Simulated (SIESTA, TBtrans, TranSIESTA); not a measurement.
**Transport through 7 atomic layers of Ge(001), Ge-terminated, between Pt(100) leads (relaxed at zero bias, lead layers held)**

A study of how the conductance of 7 atomic layers of Ge(001), Ge-terminated, between Pt(100) leads (relaxed at zero bias, lead layers held) changes with the level of theory. The current runs along the third cell vector; the first and last atoms are layers of the leads.

Calculated with SIESTA 5.4.2, TranSIESTA 5.4.2 and TBtrans 5.4.2; PBE, numerical atomic orbitals (DZP), PseudoDojo norm-conserving files converted to PSML; other levels are named step by step, in the first sound run; inputs show where later runs differ.

## Step 1: The structure

The cell holds 33 atoms: 26 Pt and 7 Ge. Cell: a = 3.970 Å, b = 3.970 Å, c = 36.138 Å, α = 90.0°, β = 90.0°, γ = 90.0°. Regions: left electrode layer, 8 atoms (8 Pt); scattering region, 17 atoms (10 Pt and 7 Ge); right electrode layer, 8 atoms (8 Pt). The structure's axis is c.

## Step 2: Relaxing the channel

Contact distances set the coupling to the leads, so they are relaxed before any transport step; the lead layers are held so that they stay copies of the electrode cell.

The input, RELAX.fdf:

```
SystemLabel RELAX
NumberOfAtoms 33
NumberOfSpecies 2
%block ChemicalSpeciesLabel
  1 78 Pt
  2 32 Ge
%endblock ChemicalSpeciesLabel
LatticeConstant 1.0 Ang
%block LatticeVectors
  3.970000 0.000000 0.000000
  0.000000 3.970000 0.000000
  0.000000 0.000000 36.137542
%endblock LatticeVectors
AtomicCoordinatesFormat Ang
%block AtomicCoordinatesAndAtomicSpecies
  0.000000 0.000000 0.992500 1
  1.985000 1.985000 0.992500 1
  1.985000 0.000000 2.977500 1
  0.000000 1.985000 2.977500 1
  0.000000 0.000000 4.962500 1
  1.985000 1.985000 4.962500 1
  1.985000 0.000000 6.947500 1
  0.000000 1.985000 6.947500 1
  0.000000 0.000000 8.932500 1
  1.985000 1.985000 8.932500 1
  1.985000 0.000000 10.917500 1
  0.000000 1.985000 10.917500 1
  0.000000 0.000000 12.658010 2
  1.985000 0.000000 14.130764 2
  1.985000 1.985000 15.603517 2
  0.000000 1.985000 17.076271 2
  0.000000 0.000000 18.549025 2
  1.985000 0.000000 20.021779 2
  1.985000 1.985000 21.494532 2
  1.985000 0.000000 23.235042 1
  0.000000 1.985000 23.235042 1
  0.000000 0.000000 25.220042 1
  1.985000 1.985000 25.220042 1
  1.985000 0.000000 27.205042 1
  0.000000 1.985000 27.205042 1
  0.000000 0.000000 29.190042 1
  1.985000 1.985000 29.190042 1
  1.985000 0.000000 31.175042 1
  0.000000 1.985000 31.175042 1
  0.000000 0.000000 33.160042 1
  1.985000 1.985000 33.160042 1
  1.985000 0.000000 35.145042 1
  0.000000 1.985000 35.145042 1
%endblock AtomicCoordinatesAndAtomicSpecies
XC.Functional GGA
XC.Authors PBE
PAO.BasisSize DZP
PAO.EnergyShift 0.01 Ry
PAO.SplitNorm 0.15
Mesh.Cutoff 250 Ry
ElectronicTemperature 800 K
Spin non-polarized
MaxSCFIterations 70
SCF.MustConverge true
SCF.DM.Tolerance 0.001
SCF.H.Tolerance 0.01 eV
SCF.Mixer.Method Pulay
SCF.Mixer.Weight 0.05
SCF.Mixer.History 10
WriteMullikenPop 1
%block kgrid.MonkhorstPack
  5 0 0 0.0
  0 5 0 0.0
  0 0 1 0.0
%endblock kgrid.MonkhorstPack
Diag.ParallelOverK true
MD.TypeOfRun Broyden
MD.Steps 16
MD.MaxForceTol 0.08 eV/Ang
MD.MaxDispl 0.15 Ang
Geometry.Must.Converge false
WriteForces true
WriteMDXmol true
%block Geometry.Constraints
  atom [1 -- 8]
  atom [26 -- 33]
%endblock Geometry.Constraints
```

Command:

```
$ OMP_NUM_THREADS=1 mpirun -n 4 siesta RELAX.fdf > relax.out
```

The program printed:

```text
[set-up: chosen lines alone; mixer, timer, moment and ruler lines and repeats of a warning are left out throughout]
                           *  WELCOME TO SIESTA  *
reinit: Reading from file RELAX.fdf
reinit: System Label: RELAX
Semicore shell(s) with  8 electrons included in the valence for Pt
Semicore shell(s) with 10 electrons included in the valence for Ge
%block PAO.Basis                 # Define Basis set
# WARNING: This information might be incomplete!
Pt                    5                    # Species label, number of l-shells
 n=5   0   1                         # n, l, Nzeta
   2.496
   1.000
 n=6   0   2                         # n, l, Nzeta
   6.393      4.658
   1.000      1.000
 n=5   1   1                         # n, l, Nzeta
   2.949
   1.000
 n=6   1   1                         # n, l, Nzeta
   6.393
   1.000
 n=5   2   2                         # n, l, Nzeta
   4.859      3.270
   1.000      1.000
Ge                    4                    # Species label, number of l-shells
 n=4   0   2                         # n, l, Nzeta
   5.264      3.748
   1.000      1.000
 n=4   1   2                         # n, l, Nzeta
   6.996      5.083
   1.000      1.000
 n=3   2   1                         # n, l, Nzeta
   2.782
   1.000
 n=4   2   1                         # n, l, Nzeta
   6.996
   1.000
%endblock PAO.Basis
siesta: System type = bulk
initatomlists: Number of atoms, orbitals, and projectors:     33   620   958
redata: Spin configuration                          = none
redata: Mesh Cutoff                                 =   250.0000 Ry
redata: Max. number of SCF Iter                     =       70
Total number of electrons:   566.000000
siesta: k-grid: Number of k-points = 13
  [ 1 -- 8 ]
  [ 26 -- 33 ]
                        Begin Broyden opt. move =      0
Attempting to read DM from file... Failed...
InitMesh: MESH = 40 x 40 x 360 = 576000
InitMesh: Mesh cutoff (required, used) =   250.000   274.277 Ry
[...]
iscf     Eharris(eV)        E_KS(eV)     FreeEng(eV)     dDmax    Ef(eV) dHmax(eV)
   scf:    1  -101455.644211  -106734.398708  -106735.089661  1.000382  0.195150351.590643
   scf:    2   137555.844946   -35283.405999   -35283.531458 23.602918 -0.208253**********
   scf:    3  -104627.163329  -108618.224052  -108618.643198 23.721901 -1.238480127.957869
   scf:    4  -106242.418096  -108587.452584  -108587.997945  0.668412 -1.076106197.871966
   scf:    5  -109476.895261  -109314.089712  -109314.852711  0.254606 -1.175915 30.452069
   scf:    6  -109298.163698  -109310.043279  -109310.818195  0.082854 -1.233472 34.367933
   scf:    7  -109306.250816  -109314.588390  -109315.365864  0.034067 -1.244249 33.455990
   scf:    8  -106559.189186  -108497.161350  -108497.685224  0.533894 -1.672687228.385226
   scf:    9  -109566.087710  -109325.901631  -109326.678397  0.257371 -1.919789 43.491368
   scf:   10  -109372.796376  -109360.260767  -109361.039978  0.067803 -2.038864 17.474458
   scf:   11  -107920.380292  -108904.385459  -108905.042624  0.283045 -2.607866116.183905
   scf:   12  -109193.771718  -109308.996078  -109309.701510  0.310612 -2.431166 44.812674
[... 98 or more further cycles, with the geometry moves between them ...]
   scf:    5  -109340.117627  -109314.603050  -109315.343025  0.030233 -2.587113 52.133191
   scf:    6  -109376.110166  -109349.675919  -109350.427048  0.024717 -2.585813 31.034112
   scf:    7  -109370.160082  -109361.093853  -109361.849365  0.016749 -2.584394 20.769887
   scf:    8  -109369.708782  -109365.845412  -109366.602884  0.009261 -2.583640 14.143612
   scf:    9  -109371.419255  -109369.678303  -109370.438033  0.013770 -2.583298  4.084167
   scf:   10  -109369.820801  -109369.751975  -109370.511689  0.001067 -2.583502  3.694129
   scf:   11  -109370.078096  -109369.938889  -109370.698741  0.002675 -2.583597  2.251556
   scf:   12  -109369.974881  -109370.036375  -109370.796673  0.004124 -2.582938  0.621210
   scf:   13  -109370.045110  -109370.043013  -109370.803187  0.001198 -2.583129  0.110008
   scf:   14  -109370.043148  -109370.043256  -109370.803391  0.000481 -2.583012  0.031102
   scf:   15  -109370.043233  -109370.043280  -109370.803438  0.000324 -2.582790  0.015120
   scf:   16  -109370.043286  -109370.043287  -109370.803445  0.000190 -2.582713  0.004664
SCF Convergence by DM+H criterion
max |DM_out - DM_in|         :     0.0001903041
max |H_out - H_in|      (eV) :     0.0046640090
SCF cycle converged after 16 iterations
[...]
siesta: E_KS(eV) =          -109370.0433
[...]
Max    0.065940    constrained
[...]
outcoor: Relaxed atomic coordinates (Ang):
[...]
siesta: Final energy (eV):
siesta:  Band Struct. =  -17545.609183
siesta:       Kinetic =   39137.063602
siesta:       Hartree =   91357.297108
siesta:         Edftu =       0.000000
siesta:       Eso     =       0.000000
siesta:    Ext. field =       0.000000
siesta:         Exch. =  -19725.616982
siesta:         Corr. =   -1239.234975
siesta:     Bulk bias =       0.000000
siesta:   Exch.-corr. =  -20964.851957
siesta:  Ion-electron = -224573.321748
siesta:       Ion-ion =    5673.769707
siesta:       Ekinion =       0.000000
siesta: D3 dispersion =       0.000000
siesta:         Total = -109370.043287
siesta:         Fermi =      -2.582713
[...]
WARNING: BASIS_ENTHALPY and BASIS_HARRIS_ENTHALPY files are deprecated. They will be removed in future releases.
[...]
Job completed
Job completed
```

Run time: 11 min. Hardware: 4 MPI ranks of Arm Neoverse V1, shared host; peak memory 1.3 GiB.

Step by step:

```tsv
step	energy less that of the first step (eV)
1	0.0000
2	-0.1660
3	-0.3473
4	-0.3569
5	-0.3688
```

The atoms that moved most (Å):

```tsv
atom	dx	dy	dz	length
Ge19	0.000	0.000	0.127	0.127
Ge13	0.000	0.000	-0.126	0.126
Pt12	0.000	0.000	0.077	0.077
Pt21	0.000	0.000	-0.077	0.077
Pt20	0.000	0.000	0.059	0.059
Pt11	0.000	0.000	-0.058	0.058
Pt22	0.000	0.000	0.030	0.030
Pt10	0.000	0.000	-0.024	0.024
```

The relaxed structure:

```xyz
33
Lattice="3.9700 0.0000 0.0000 0.0000 3.9700 0.0000 0.0000 0.0000 36.1375" Properties=species:S:1:pos:R:3 pbc="T T T"
Pt    0.0000    0.0000    0.9925
Pt    1.9850    1.9850    0.9925
Pt    1.9850    0.0000    2.9775
Pt    0.0000    1.9850    2.9775
Pt    0.0000    0.0000    4.9625
Pt    1.9850    1.9850    4.9625
Pt    1.9850    0.0000    6.9475
Pt    0.0000    1.9850    6.9475
Pt    0.0000    0.0000    8.9319
Pt    1.9850    1.9850    8.9085
Pt    1.9850    0.0000   10.8599
Pt    0.0000    1.9850   10.9949
Ge    0.0000    0.0000   12.5320
Ge    1.9850    0.0000   14.1543
Ge    1.9850    1.9850   15.6094
Ge    0.0000    1.9850   17.0764
Ge    0.0000    0.0000   18.5438
Ge    1.9850    0.0000   19.9999
Ge    1.9850    1.9850   21.6212
Pt    1.9850    0.0000   23.2943
Pt    0.0000    1.9850   23.1585
Pt    0.0000    0.0000   25.2505
Pt    1.9850    1.9850   25.2243
Pt    1.9850    0.0000   27.2022
Pt    0.0000    1.9850   27.2285
Pt    0.0000    0.0000   29.1900
Pt    1.9850    1.9850   29.1900
Pt    1.9850    0.0000   31.1750
Pt    0.0000    1.9850   31.1750
Pt    0.0000    0.0000   33.1600
Pt    1.9850    1.9850   33.1600
Pt    1.9850    0.0000   35.1450
Pt    0.0000    1.9850   35.1450
```

Numbers from this step:

| Quantity | Value |
| --- | --- |
| free energy | -109370.8034 eV |
| Fermi energy | -2.583 eV |
| orbitals | 620 |
| largest force component on a free atom | 0.06594 eV/Å |
| geometry steps | 6 |

The path lists 5 of the run's 6 geometries; the energy of the last one is missing from the table. From the first geometry to the last the energy changes by -0.374 eV.

## Step 3: One principal layer of the lead

This step: PBE, numerical atomic orbitals (DZP), PseudoDojo norm-conserving files converted to PSML; periodic bulk run (SIESTA 5.4.2).

System of this step: principal layer of the lead. The structure is cubic, space group Fm-3m (No. 225). Conventional cell: a = 3.970 Å, b = 3.970 Å, c = 3.970 Å, α = 90.00°, β = 90.00°, γ = 90.00°. Nearest to Pt lie 12 Pt at 2.81 Å.

First the electrode alone: a periodic run of one principal layer, saved for the self-energies. Its Fermi level is the reference for all that follows.

The input, ELEC.fdf:

```
SystemLabel ELEC
NumberOfAtoms 8
NumberOfSpecies 2
%block ChemicalSpeciesLabel
  1 78 Pt
  2 32 Ge
%endblock ChemicalSpeciesLabel
LatticeConstant 1.0 Ang
%block LatticeVectors
  3.970000 0.000000 0.000000
  0.000000 3.970000 0.000000
  0.000000 0.000000 7.940000
%endblock LatticeVectors
AtomicCoordinatesFormat Ang
%block AtomicCoordinatesAndAtomicSpecies
  0.000000 0.000000 0.992500 1
  1.985000 1.985000 0.992500 1
  1.985000 0.000000 2.977500 1
  0.000000 1.985000 2.977500 1
  0.000000 0.000000 4.962500 1
  1.985000 1.985000 4.962500 1
  1.985000 0.000000 6.947500 1
  0.000000 1.985000 6.947500 1
%endblock AtomicCoordinatesAndAtomicSpecies
XC.Functional GGA
XC.Authors PBE
PAO.BasisSize DZP
PAO.EnergyShift 0.01 Ry
PAO.SplitNorm 0.15
Mesh.Cutoff 300 Ry
ElectronicTemperature 300 K
Spin non-polarized
MaxSCFIterations 200
SCF.MustConverge true
SCF.DM.Tolerance 0.0001
SCF.H.Tolerance 0.001 eV
SCF.Mixer.Method Pulay
SCF.Mixer.Weight 0.05
SCF.Mixer.History 10
WriteMullikenPop 1
%block kgrid.MonkhorstPack
  8 0 0 0.0
  0 8 0 0.0
  0 0 12 0.0
%endblock kgrid.MonkhorstPack
Diag.ParallelOverK true
TS.HS.Save true
TS.DE.Save true
```

Command:

```
$ OMP_NUM_THREADS=1 mpirun -n 4 siesta ELEC.fdf > dzp.lead.out
```

The program printed:

```text
[set-up: chosen lines alone; mixer, timer, moment and ruler lines and repeats of a warning are left out throughout]
                           *  WELCOME TO SIESTA  *
reinit: Reading from file ELEC.fdf
reinit: System Label: ELEC
Semicore shell(s) with  8 electrons included in the valence for Pt
Semicore shell(s) with 10 electrons included in the valence for Ge
%block PAO.Basis                 # Define Basis set
# WARNING: This information might be incomplete!
Pt                    5                    # Species label, number of l-shells
 n=5   0   1                         # n, l, Nzeta
   2.496
   1.000
 n=6   0   2                         # n, l, Nzeta
   6.393      4.658
   1.000      1.000
 n=5   1   1                         # n, l, Nzeta
   2.949
   1.000
 n=6   1   1                         # n, l, Nzeta
   6.393
   1.000
 n=5   2   2                         # n, l, Nzeta
   4.859      3.270
   1.000      1.000
Ge                    4                    # Species label, number of l-shells
 n=4   0   2                         # n, l, Nzeta
   5.264      3.748
   1.000      1.000
 n=4   1   2                         # n, l, Nzeta
   6.996      5.083
   1.000      1.000
 n=3   2   1                         # n, l, Nzeta
   2.782
   1.000
 n=4   2   1                         # n, l, Nzeta
   6.996
   1.000
%endblock PAO.Basis
siesta: System type = bulk
initatomlists: Number of atoms, orbitals, and projectors:      8   152   256
redata: Spin configuration                          = none
redata: Mesh Cutoff                                 =   300.0000 Ry
redata: Max. number of SCF Iter                     =      200
Total number of electrons:   144.000000
siesta: k-grid: Number of k-points = 424
Attempting to read DM from file... Failed...
InitMesh: MESH = 48 x 48 x 90 = 207360
InitMesh: Mesh cutoff (required, used) =   300.000   355.096 Ry
[...]
iscf     Eharris(eV)        E_KS(eV)     FreeEng(eV)     dDmax    Ef(eV) dHmax(eV)
   scf:    1   -28371.127373   -28402.120645   -28402.149347  1.024533  0.466691  9.488851
   scf:    2   -28409.007988   -28405.614736   -28405.644278  0.077536  0.211273  8.510720
   scf:    3   -28426.274392   -28419.865586   -28419.902505  0.588561 -2.044163  0.101860
   scf:    4   -28419.871325   -28419.872344   -28419.909075  0.014690 -1.982768  0.155258
   scf:    5   -28419.874592   -28419.873744   -28419.911260  0.011533 -2.054573  0.011317
   scf:    6   -28419.873745   -28419.873745   -28419.911264  0.000118 -2.055221  0.009503
   scf:    7   -28419.873738   -28419.873744   -28419.911273  0.000676 -2.060501  0.000355
mix: Pulay -- inversion failed, > SVD [rank/size] 3 / 6
   scf:    8   -28419.873744   -28419.873744   -28419.911273  0.000019 -2.060435  0.000077
SCF Convergence by DM+H criterion
max |DM_out - DM_in|         :     0.0000192685
max |H_out - H_in|      (eV) :     0.0000774598
SCF cycle converged after 8 iterations
[...]
siesta: E_KS(eV) =           -28419.8737
[...]
Max    0.005025    constrained
[...]
siesta: Final energy (eV):
siesta:  Band Struct. =   -4672.665857
siesta:       Kinetic =    8100.713363
siesta:       Hartree =    4254.473955
siesta:         Edftu =       0.000000
siesta:       Eso     =       0.000000
siesta:    Ext. field =       0.000000
siesta:         Exch. =   -4855.865259
siesta:         Corr. =    -313.940213
siesta:     Bulk bias =       0.000000
siesta:   Exch.-corr. =   -5169.805471
siesta:  Ion-electron =  -17576.542011
siesta:       Ion-ion =  -18028.713579
siesta:       Ekinion =       0.000000
siesta: D3 dispersion =       0.000000
siesta:         Total =  -28419.873744
siesta:         Fermi =      -2.060435
[...]
WARNING: BASIS_ENTHALPY and BASIS_HARRIS_ENTHALPY files are deprecated. They will be removed in future releases.
[...]
Mulliken Atomic Populations:
Atom #   charge [q] valence [e]  Species
     1     0.000000   18.000000  Pt
     2    -0.000000   18.000000  Pt
     3     0.000000   18.000000  Pt
     4    -0.000000   18.000000  Pt
     5     0.000000   18.000000  Pt
     6    -0.000000   18.000000  Pt
     7     0.000000   18.000000  Pt
     8    -0.000000   18.000000  Pt
--------------------
 Total     0.000000
[...]
Job completed
Job completed
```

The job ended after 24 s (4 MPI ranks; peak memory 0.79 GiB).

This step gave:

| Quantity | Value |
| --- | --- |
| free energy | -28419.9113 eV |
| Fermi energy | -2.060 eV |
| orbitals | 152 |
| largest coupling past the next principal layer | 0 eV |

SIESTA lists orbital radii in bohr. The longest on the lead's atoms, 6.39 bohr, is 3.38 Å, so two such orbitals overlap up to 6.77 Å; the nearest atoms of layers two apart are 10.12 Å apart. The projectors of the pseudopotentials let the Hamiltonian reach a little farther than the overlap.

The open system couples each principal layer to its neighbours alone. The stored Hamiltonian has no element past the next layer.

(Continued in part 2 of 4.)

[Logs are printed without paths, hosts, clocks, repeated set-up lines and the standing remarks that a program may print on its own settings, such as how far it seeks lower states.]

[Hosts, paths, dates, database ids (printed as entryN), source tags and the programs' standing remarks are cut or masked in the printed files.]

[The hand estimate by Mott's formula is printed only where it lies within 25 % of the full integral.]
